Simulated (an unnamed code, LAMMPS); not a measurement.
# How settings change the result for amorphous poly(phenylene vinylene) with methane (capped chains of 2 units) at 250 K (138 atoms), part 2 of 2

One fixed geometry of amorphous poly(phenylene vinylene) with methane (capped chains of 2 units) at 250 K (138 atoms) is solved on a ladder of settings. A setting counts as converged where the r.m.s. difference of forces stays under 1 % of the r.m.s. force.

unnamed code; Kohn-Sham DFT, PBE+D3(BJ), PAW (set soft_2), plane waves.

The cell: 60 C and 78 H. The network of contacts between molecules at the start is that of the classical potential that made the cell. The density was typed from a rule of thumb and may lie off the real one at this temperature. Only the Γ point is sampled in the main run, in a cell whose shortest periodic width is 11 Å.

So far. Step 10 (Cutoff 250 eV): Forces differ from the reference by 184 meV/Å r.m.s., 22 % of their size, far over a tolerance of 1 %; the energy by +269 meV/atom, the pressure by +2.5 GPa and the gap by +0.012 eV. The setting is coarser than the default on purpose. Step 11 (Functional r2SCAN+D3(BJ) (500 eV)): Forces differ from the reference by 113 meV/Å r.m.s., 13 % of their size; the pressure by -1.6 GPa and the gap by +0.18 eV.

### 12. A changed input

The input is spoilt on purpose; the run shows how that looks.

This step: Kohn-Sham DFT, PBE+D3(BJ), PAW (set soft_2), plane waves (unnamed code).

input.yaml reads:

```yaml
crystal:
  lattice:
    - [7.909559, 0.0, 0.0]
    - [0.0, 7.909559, 0.0]
    - [0.0, 0.0, 7.909559]
  atoms:
    [... the 138 atom lines of step 3 ...]
kpoints:
  mp_grid: { grid: [1, 1, 1] }
hamiltonian:
  xc: pbe
  dispersion: d3bj
scf:
  occupations: { method: fixed }
  max_iter: 50
output:
  forces: true
```

Command:

```sh
$ dft run input.yaml --threads 4 --pin off --max-ram 8192MiB --backend cpu --events-out ev --progress --plain --runs-dir out
```

Wall time 4.3 s (4 threads of Arm Neoverse V1, shared host); peak memory 0.65 GiB; 16 s of CPU time.

The SCF closed, but on a changed input, so its numbers are not taken as the system's.

The fault in the input: a lattice far too small (crystal.lattice = [[7.909559, 0.0, 0.0], [0.0, 7.909559, 0.0], [0.0, 0.0, 7.909559]]). The fix is to restore the lattice.

Against the plane-wave single point:

```
r.m.s. difference of force components : 17660 meV/Å
longest difference of force vectors   : 50730 meV/Å
force difference over r.m.s. force    : 2098 %
```

### 13. Changed: basis.ecutwfc = "36.7 Ry"

Changed here: basis.ecutwfc = "36.7 Ry".

input.yaml reads:

```yaml
crystal:
  lattice:
    - [11.29937, 0.0, 0.0]
    - [0.0, 11.29937, 0.0]
    - [0.0, 0.0, 11.29937]
  atoms:
    [... the 138 atom lines of step 3 ...]
kpoints:
  mp_grid: { grid: [1, 1, 1] }
hamiltonian:
  xc: pbe
  dispersion: d3bj
scf:
  occupations: { method: fixed }
output:
  forces: true
  stress: true
  populations: intrinsic
  dos:
    method: { smearing: { sigma: 0.15 } }
    de: 0.1
    projected: { site_lists: { C: [C], H: [H] } }
  eigenvalues: true
basis:
  ecutwfc: "36.7 Ry"
```

Elapsed: 22 s, on 4 threads; peak memory 1.9 GiB.

Forces differ from the reference by 3.9 meV/Å r.m.s., 0.47 % of their size, within a tolerance of 1 %; the energy by -2.3 meV/atom and the pressure by -0.020 GPa.

### 14. What each setting buys

Differences are against the plane-wave reference (Kohn-Sham DFT, PBE+D3(BJ), PAW (set soft_2), plane waves), whose r.m.s. force component is 0.842 eV/Å. Energies are set beside the reference only for runs with its functional, potentials and electron count. The program adds a Pulay correction for the finite basis to its stress, so pressure follows the cutoff otherwise than in a code without one. Times are for 4 threads of Arm Neoverse V1, shared host. The reference's time includes ELF and grids, which some other runs skip.

```tsv
run	Δ force, r.m.s. (meV/Å)	share of r.m.s. force (%)	Δ energy (meV/atom)	Δ pressure (GPa)	Δ gap (eV)	cycles	time	host memory (GiB)
reference	-	-	-	-	-	9	18 s	1.5
dispersion off	10.1	1.21	-	0.822	0	9	17 s	1.5
functional LDA (no dispersion)	214	25.4	-	-1.42	-0.0608	10	18 s	1.4
support functions high	4.93	0.585	-3.33	-0.0354	-2.0e-4	16	4.6 min	4.9
k-mesh 2×2×2	2.58	0.306	-0.022	-0.0041	-0.0044	9	2.7 min	5.6
support functions medium	4.99	0.593	-3.31	-0.0328	-2.0e-4	12	89 s	2.0
charge +1 (smearing 0.025 eV, spin polarised)	113	13.5	-	-	-	23	59 s	2.5
cutoff 250 eV	184	21.9	269	2.49	0.0117	9	10 s	0.83
functional r2SCAN+D3(BJ) (500 eV)	113	13.4	-	-1.57	0.181	9	54 s	3.9
basis.ecutwfc = "36.7 Ry"	3.94	0.467	-2.26	-0.0201	-1.0e-4	9	22 s	1.9
```

### 15. The reference in detail

The comparisons rest on this run, so its electronic structure is set out here.

Neighbours are counted within 1.34 Å (H-C), 1.85 Å (C-C).

Length of the force by element and coordination:

```tsv
element	coordination	atoms	mean length of the force (eV/Å)	spread	least	most
C	all	60	1.73	0.909	0.314	4.92
C	3	48	1.75	0.982	0.314	4.92
C	4	12	1.62	0.510	0.789	2.22
H	all	78	0.799	0.437	0.119	2.08
```

Löwdin charges by element and coordination (they lack the spilled electrons, 0.030 e an atom on average):

```tsv
element	coordination	atoms	mean charge (e)	spread	least	most
C	all	60	-0.179	0.205	-0.661	0.0688
C	3	48	-0.085	0.0778	-0.152	0.0688
C	4	12	-0.554	0.098	-0.661	-0.447
H	all	78	0.19	0.0115	0.165	0.213
```

Density of states as counts of states in windows of 1 eV (from the Fermi level), total and the larger projections:

```tsv
from (eV)	to (eV)	total	C p	H s	C s
-14	-13	18.0	5.0	2.3	10.5
-13	-12	17.2	2.2	6.1	8.7
-12	-11	6.8	2.0	1.4	3.3
-11	-10	16.1	8.4	2.4	5.0
-10	-9	8.6	4.7	1.4	2.4
-9	-8	11.8	6.4	2.7	2.5
-8	-7	11.6	8.6	2.1	0.7
-7	-6	26.1	18.4	5.1	2.2
-6	-5	46.7	32.8	12.3	0.9
-5	-4	48.9	34.2	13.6	0.5
-4	-3	36.9	27.5	9.0	0.2
-3	-2	11.6	10.1	1.4	0.1
-2	-1	18.2	17.7	0.4	0.1
-1	0	8.3	7.9	0.3	0.0
0	1	1.3	1.2	0.0	0.0
1	2	0.0	0.0	0.0	0.0
2	3	6.0	5.6	0.2	0.0
3	4	19.0	16.1	1.0	0.4
4	5	14.3	6.2	3.7	1.4
```

The curve was stored every 0.10 eV, coarse against its broadening of 0.08 eV, so these counts are rough.

With fixed occupations the program's Fermi level is the highest filled level; weight inside the gap is the broadening of levels at its edges.

Between -18 and -14 eV lie 30 more states.

The levels nearest the highest filled one (over half full), pooled over k-points and spins:

```tsv
level less the highest filled one (eV)	occupation
-1.12	2
-0.976	2
-0.934	2
-0.432	2
-0.248	2
0	2
2.48	0
2.59	0
2.74	0
3.20	0
3.32	0
3.38	0
```

Valence density in the bc plane at fractional x = 0.148, with atoms of C and H within 0.2 Å of it. It is the smooth field of the valence electrons, not physical close to the nuclei.

Values in e/Å³, 13 rows by 16 columns, each cell a mean:
```
0.9 1.4 1.2 0.3 0.1 0.1 0.0 0.2 0.5 0.1 0.0 0.0 0.0 0.0 0.0 0.2
0.7 1.3 1.2 0.2 0.1 0.1 0.0 0.2 0.4 0.1 0.0 0.0 0.0 0.0 0.0 0.2
0.1 0.3 0.6 0.1 0.0 0.0 0.0 0.0 0.0 0.0 0.1 0.1 0.3 0.7 0.2 0.0
0.0 0.0 0.0 0.0 0.0 0.0 0.0 0.1 0.2 0.5 0.6 0.7 1.3 1.6 0.4 0.0
0.0 0.0 0.0 0.0 0.0 0.1 0.3 0.8 1.2 1.7 1.5 0.7 0.7 1.1 0.5 0.0
0.0 0.0 0.0 0.1 0.3 0.7 1.5 1.6 0.7 0.6 0.3 0.1 0.1 0.1 0.1 0.0
0.0 0.0 0.0 0.3 1.0 1.3 1.3 0.6 0.1 0.0 0.0 0.0 0.0 0.1 0.1 0.0
0.1 0.0 0.0 0.4 0.9 0.3 0.1 0.1 0.0 0.0 0.1 0.1 0.3 0.5 0.5 0.4
0.1 0.0 0.0 0.0 0.1 0.0 0.0 0.0 0.2 0.4 0.7 0.9 1.5 1.4 0.6 0.5
0.0 0.0 0.0 0.0 0.0 0.0 0.0 0.1 1.0 1.7 1.0 0.6 0.9 0.6 0.1 0.0
0.0 0.0 0.0 0.0 0.0 0.0 0.0 0.1 0.6 0.9 0.4 0.1 0.1 0.0 0.0 0.0
0.0 0.1 0.1 0.0 0.0 0.0 0.0 0.0 0.0 0.1 0.1 0.0 0.0 0.0 0.0 0.0
0.1 0.2 0.4 0.2 0.1 0.0 0.0 0.0 0.0 0.0 0.0 0.0 0.0 0.0 0.0 0.0
```
Columns run along b (11.3 Å), rows up along c (11.3 Å). Atoms in or near the plane, at fractional coordinates: C at (0.10, 0.92), H at (0.13, 0.83), H at (0.01, 0.92), C at (0.40, 0.53), C at (0.59, 0.64), C at (0.81, 0.71), H at (0.25, 0.42), C at (0.58, 0.25), C at (0.79, 0.31), H at (0.51, 0.91).

Electrostatic potential energy in the bc plane at fractional x = 0.148, with atoms of C and H within 0.2 Å of it. With pseudopotentials it is smooth inside the atoms' cores, unlike the true potential.

Ten even steps from '_' (-44 eV) to '@' (5 eV), each cell a mean:
```
%%%%**==++##%%@@@@@@@@@@@@@@@@@@@@@@@@@@@@@@@@@@@@@@@@@@@@@@@@@@
..==..____**%%@@@@@@@@@@@@@@@@##--**@@@@@@@@@@@@@@@@@@@@@@@@@@**
++**==..::##@@@@@@@@@@@@@@@@@@%%++##@@@@@@@@@@@@@@@@@@@@@@@@@@%%
@@@@%%++::**@@@@@@@@@@@@@@@@@@@@@@@@@@@@@@@@@@@@@@@@@@@@@@@@@@@@
@@@@@@##==##@@@@@@@@@@@@@@@@@@@@@@@@@@@@@@@@@@@@@@@@%%##@@@@@@@@
@@@@@@@@@@@@@@@@@@@@@@@@@@@@@@@@@@@@@@@@@@@@@@@@%%++==**%%@@@@@@
@@@@@@@@@@@@@@@@@@@@@@@@@@@@@@@@@@@@%%%%%%%%##%%==____::%%@@@@@@
@@@@@@@@@@@@@@@@@@@@@@@@@@@@%%%%%%##--::==++++##++..__--##@@@@@@
@@@@@@@@@@@@@@@@@@@@@@@@@@%%++--++==____..**##%%%%%%##**++%%@@@@
@@@@@@@@@@@@@@@@@@@@@@%%##**--..--**==--**%%@@@@@@@@@@%%%%@@@@@@
@@@@@@@@@@@@@@@@%%%%%%**..__::**##%%@@@@@@@@@@@@@@@@@@@@@@@@@@@@
@@@@@@@@@@@@@@@@**--====____::%%@@@@@@@@@@@@@@@@@@@@@@@@@@@@@@@@
@@@@@@@@@@@@@@%%**==++##**++##@@@@@@@@@@@@@@@@@@@@@@@@@@@@@@@@@@
@@@@@@@@@@@@@@++::##%%@@@@@@@@@@@@@@@@@@@@@@@@@@@@@@@@%%%%%%@@@@
%%@@@@@@@@@@@@##++%%@@@@@@@@@@@@@@@@@@@@@@@@@@@@%%######**####**
%%@@@@@@@@@@@@@@@@@@@@@@@@@@@@@@@@@@@@@@%%######::__::**######**
@@@@@@@@@@@@@@@@@@@@@@@@@@@@@@@@@@##++****++++**______**%%@@@@@@
@@@@@@@@@@@@@@@@@@@@@@@@@@@@@@@@%%::____++##%%%%**==++%%@@@@@@@@
@@@@@@@@@@@@@@@@@@@@@@@@@@@@@@@@%%--__..**%%@@@@@@@@@@@@@@@@@@@@
@@@@@@@@@@@@@@@@@@@@@@@@@@@@@@@@@@%%####%%@@@@@@@@@@@@@@@@@@@@@@
@@@@@@@@@@@@@@@@@@@@@@@@@@@@@@@@@@@@@@@@@@@@@@@@@@@@@@@@@@@@@@@@
@@@@@@@@@@@@@@@@@@@@@@@@@@@@@@@@@@@@@@@@@@@@@@@@@@@@@@@@@@@@@@@@
@@@@@@@@@@@@@@@@@@@@@@@@@@@@@@@@@@@@@@@@@@@@@@@@@@@@@@@@@@@@@@@@
@@@@@@%%%%%%%%@@@@@@@@@@@@@@@@@@@@@@@@@@@@@@@@@@@@@@@@@@@@@@@@@@
```
Columns run along b (11.3 Å; values clipped at the 3rd and 97th percentile), rows up along c (11.3 Å). Atoms in or near the plane, at fractional coordinates: C at (0.10, 0.92), H at (0.13, 0.83), H at (0.01, 0.92), C at (0.40, 0.53), C at (0.59, 0.64), C at (0.81, 0.71), H at (0.25, 0.42), C at (0.58, 0.25), C at (0.79, 0.31), H at (0.51, 0.91).

Mean Löwdin charges: C -0.18, H +0.19 e (they miss 1.3 % of the electrons, so they add up to more than the cell's charge). The largest share in the top eV of filled states is C p (96 % of the projected weight), and in the lowest eV of empty states C p (96 % of the projected weight).

### 16. Structure statistics

Bonds and neighbours are counted at the geometry of the runs.

Density 0.92 g/cm³, 10.45 Å³ an atom.

g(r), total and by pair (bins of 0.1 Å):

```tsv
r (Å)	total	H-H	H-C	C-C
0.95	0.00	0.00	0.00	0.00
1.05	6.20	0.00	12.60	0.00
1.15	1.81	0.00	3.68	0.00
1.25	0.00	0.00	0.00	0.00
1.35	1.95	0.00	0.00	10.30
1.45	1.45	0.00	0.00	7.68
1.55	0.10	0.00	0.00	0.53
1.65	0.30	0.94	0.00	0.00
1.75	1.06	3.30	0.00	0.00
1.85	0.71	2.23	0.00	0.00
1.95	0.00	0.00	0.00	0.00
2.05	0.69	0.36	1.16	0.00
2.15	1.67	0.16	3.29	0.00
2.25	0.38	0.51	0.39	0.12
2.35	0.80	1.29	0.00	2.05
2.45	1.25	1.27	0.00	4.47
2.55	0.93	1.39	0.56	1.10
2.65	0.76	1.08	0.77	0.18
2.75	0.83	0.64	0.88	1.00
2.85	0.67	0.69	0.75	0.39
2.95	0.61	0.78	0.68	0.14
3.05	0.65	0.85	0.60	0.41
3.15	0.74	1.26	0.69	0.00
3.25	0.81	1.03	0.95	0.06
3.35	1.16	1.11	1.55	0.23
3.45	1.03	0.92	1.37	0.32
3.55	0.81	1.08	0.78	0.41
3.65	0.96	0.88	0.96	1.10
3.75	1.10	1.02	1.01	1.45
3.85	1.17	0.94	1.39	0.99
3.95	0.90	0.89	0.91	0.90
4.05	1.18	1.04	1.22	1.32
4.15	1.12	1.01	1.15	1.22
4.25	1.19	1.13	1.14	1.42
4.35	1.13	1.16	1.06	1.25
4.45	1.09	0.87	1.20	1.16
4.55	1.26	1.08	1.45	1.05
4.65	1.08	1.34	0.94	1.00
4.75	1.08	1.07	1.08	1.10
4.85	1.10	0.96	1.15	1.22
4.95	1.08	1.18	1.02	1.04
5.05	1.00	0.87	1.02	1.18
5.15	1.04	0.84	1.11	1.20
5.25	0.99	1.10	0.91	1.02
```

Bonds by pair of elements; cutoffs follow the first minimum of g(r), held within bounds set by covalent radii, and pairs that aren't listed don't count as bonded:

```tsv
pair A-B	cutoff (Å)	bonds	mean length (Å)	spread (Å)	shortest (Å)	B about A	A about B
H-C	1.34	78	1.09	0.021	1.04	1	1.3
C-C	1.85	57	1.40	0.051	1.32	1.9	1.9
```

How many atoms have how many bonded neighbours:

```tsv
element	mean	1	3	4
C	3.2	0	48	12
H	1	78	0	0
```

Bond angles, per cent of each kind in bins of 5°:

```tsv
angle (°)	C-C-H	C-C-C	H-C-H
95–100	0.0	0.0	3.7
100–105	4.4	0.0	13.0
105–110	6.7	0.0	38.9
110–115	21.1	1.4	31.5
115–120	33.3	38.9	13.0
120–125	32.2	54.2	0.0
125–130	2.2	5.6	0.0
```

Bond angles (no mean is given where the spread exceeds 20°):

```tsv
angle	count	mean (°)	spread (°)
C-C-H	90	117	5.4
C-C-C	72	121	2.8
H-C-H	54	109	4.8
```

Bond length by coordination (bonds to H left out):

```tsv
element	coordination	atoms	mean bond length (Å)
C	3	48	1.40
C	4	6	1.50
```

Rings of the network by King's shortest-path rule, up to 12 atoms, one path for each pair of neighbours; H, halogens, alkali and alkaline-earth atoms are left out, and the last column divides by all other atoms, bonded or not:

```tsv
ring size (atoms)	rings	per network atom
6	6	0.1
```

Counting bonds as in the table, 80 % of C atoms have 3 and all H atoms have 1 bonded neighbour. The C-C-H angle averages 117° with a spread of 5°. All rings counted have 6 atoms.

Local excerpt of 10 atoms (numbers count through the whole input) about C11, which bears the longest force; x, y, z are measured from there.

```tsv
atom	x	y	z	distance (Å)	bonds	Löwdin charge (e)	Fx	Fy	Fz (eV/Å)
C11	0.00	0.00	0.00	0.00	3	-0.11	-4.86	-0.72	-0.12
H28	-0.64	-0.71	-0.58	1.12	1	0.17	0.36	0.21	0.58
C10	1.26	0.16	-0.37	1.32	3	0.04	2.56	0.10	0.32
C12	-0.61	0.82	0.94	1.39	3	-0.13	0.08	-0.72	0.00
H29	-1.63	0.69	1.27	2.18	1	0.19	-0.66	-0.26	-0.18
C15	2.00	1.10	0.35	2.31	3	-0.12	1.52	0.64	-0.24
C9	1.86	-0.74	-1.29	2.39	3	-0.13	-0.07	-0.24	-0.48
C13	0.15	1.72	1.65	2.39	3	0.05	-1.98	0.29	1.40
H27	1.52	-1.77	-1.30	2.67	1	0.18	-0.14	-0.21	-0.10
C14	1.45	1.84	1.37	2.71	3	-0.11	3.07	0.99	0.12
```

The column of bonds counts only the pairs H-C within 1.34 Å, C-C within 1.85 Å; other neighbours, such as metal atoms beside each other in a compound, aren't counted, and periodic images can show an atom twice.

### 17. Summary of results

| Property | Result |
| --- | --- |
| free energy per atom | -118.1764 eV/atom |
| pressure | 2.955 GPa |
| r.m.s. force component | 0.842 eV/Å |
| gap (highest filled to lowest empty level) | 2.48 eV |
| wall time of the 11 DFT runs | 12 min |

What this shows: Tightening the reference moves its forces by 0.47 % with a cutoff of 499.329 eV and 0.31 % with the k-mesh 2×2×2, within the tolerance. Of the other numerical variants, support functions high (0.59 %) and support functions medium (0.59 %) stay within 1 % of the reference; cutoff 250 eV (22 %) lies over 1 %. Among the changes of functional, dispersion, potentials or spin set against this reference, functional LDA (no dispersion) moves the forces most, by 214 meV/Å r.m.s. (25 %). At 138 atoms the fastest of the runs at a preset level, support functions medium, takes roughly 4.9 times the time of plane waves (whose run also made extra analyses, so the like-for-like ratio is larger), in 12 SCF cycles against 9. Differences between support functions and plane waves include what basis error the plane-wave run still has.

In the run with charge +1 (smearing 0.025 eV, spin polarised): the moment of 0.82 μB falls short of a whole electron because smearing spreads the odd electron over both spins. In the reference run: filled and empty levels are parted by 2.48 eV (at Γ alone); a semilocal functional tends to put such gaps too low. It is the spacing of short capped chains, not of the long polymer. In a disordered cell it changes from sample to sample, and tail or defect levels can set it. Counting bonds as in the table, 80 % of C atoms have 3 and all H atoms have 1 bonded neighbour.

What to keep in mind: In the spin-polarised runs the search for a state of lower energy was switched off. The force components of 0.84 eV/Å r.m.s. reflect the temperature of the frame as well as the gap between the generating potential and DFT, above all in bond lengths inside molecules. The pressure of 3.0 GPa is that of one thermal frame, in which the classical model's bond lengths enter as well as the volume, without the kinetic term and with the strain of bonds inside molecules. Charged cells carry a uniform neutralising background, with no correction for images.

[Logs are printed without paths, hosts, clocks, repeated set-up lines and the standing remarks that a program may print on its own settings, such as how far it seeks lower states.]

[Hosts, paths, dates, database ids (printed as entryN), source tags and the programs' standing remarks are cut or masked in the printed files.]
